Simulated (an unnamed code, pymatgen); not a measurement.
**What cell gives these lines?**

A single-phase powder gives the lines below with neutrons of λ = 1.909 Å. Its formula is ZnBiH6.

Calculated pattern (pymatgen): kinematic powder neutron diffraction, constant wavelength, bound coherent scattering lengths of natural elements, Lorentz factor 1/(sin² θ cos θ), nuclear scattering alone, no thermal factor. In this Laue class inequivalent planes fall at the same angle; a line is named by one strong member, which may differ between radiations. Listed are lines of intensity 0.5 or more between 0° and 120°, the first 20.

| 2θ (°) | I |
| --- | --- |
| 27.153 | 16.5 |
| 34.515 | 100.0 |
| 42.679 | 45.7 |
| 44.458 | 24.2 |
| 56.003 | 89.8 |
| 57.469 | 24.9 |
| 57.579 | 15.4 |
| 61.839 | 69.2 |
| 67.472 | 0.7 |
| 68.892 | 8.3 |
| 72.787 | 2.2 |
| 79.297 | 11.9 |
| 83.299 | 30.1 |
| 88.218 | 61.8 |
| 89.537 | 27.0 |
| 93.402 | 24.8 |
| 98.333 | 13.3 |
| 99.574 | 25.7 |
| 99.668 | 5.3 |
| 103.422 | 29.4 |

Find the lattice, the cell and the symmetry.

The lines index on hexagonal axes, where 1/d² = 4(h² + hk + k²)/(3a²) + l²/c². Least squares over the listed lines gives 4/(3a²) = 0.032200 and 1/c² = 0.028286 Å⁻².

| 2θ (°) | 1/d² obs | hkl | 1/d² calc |
| --- | --- | --- | --- |
| 27.153 | 0.06048 | 101 | 0.06049 |
| 34.515 | 0.09660 | 110 | 0.09660 |
| 42.679 | 0.14534 | 012 | 0.14534 |
| 44.458 | 0.15709 | 021 | 0.15708 |
| 56.003 | 0.24194 | 202 | 0.24194 |
| 57.469 | 0.25368 | 211 | 0.25368 |
| 57.579 | 0.25457 | 003 | 0.25457 |
| 61.839 | 0.28980 | 300 | 0.28980 |
| 67.472 | 0.33854 | 122 | 0.33854 |
| 68.892 | 0.35117 | 113 | 0.35117 |
| 72.787 | 0.38640 | 220 | 0.38640 |
| 79.297 | 0.44688 | 131 | 0.44688 |
| 83.299 | 0.48477 | 104 | 0.48477 |
| 88.218 | 0.53174 | 312 | 0.53174 |
| 89.537 | 0.54437 | 033 | 0.54437 |
| 93.402 | 0.58137 | 024 | 0.58137 |
| 98.333 | 0.62834 | 042 | 0.62834 |
| 99.574 | 0.64008 | 321 | 0.64008 |
| 99.668 | 0.64097 | 223 | 0.64097 |
| 103.422 | 0.67619 | 410 | 0.67620 |

Cell: a = 6.4349 Å, c = 5.9459 Å; volume 213.2 Å³.

All indices obey -h+k+l=3n, so the lattice is rhombohedrally centred (R). The space group sets no further condition on zones or rows. Absences alone leave R3, R-3, R32, R3m and R-3m; intensities must choose among them.

In the model, 3 formula units of ZnBiH6 fill the cell, 8.9 Å³ a site, density 6.55 g/cm³.

The pattern was computed from this structure, ZnBiH6, R-3m (no. 166):

```csv
site,atom,x,y,z
3b,Bi,0,0,1/2
3a,Zn,0,0,0
18h,H,0.2051,0.4101,0.5126
```

The structure is made up (other elements in a known structure type) and was relaxed with DFT (PBEsol) in that symmetry; it need not be stable.

Wall times of the underlying runs (ZnBiH6), all on 4 threads of AMD EPYC 7B13 (Zen 3), shared host:

| program | run | level | atoms | k-mesh | cutoff | wall time |
| --- | --- | --- | --- | --- | --- | --- |
| pymatgen | neutron powder pattern | – | – | – | – | 1.7 s |
| unnamed code | cell relaxation | PBEsol | 8 | 7×7×7 | 420 eV | 6.5 s |

[Logs are printed without paths, hosts, clocks, repeated set-up lines and the standing remarks that a program may print on its own settings, such as how far it seeks lower states.]

[A formula made up here can match a known compound.]
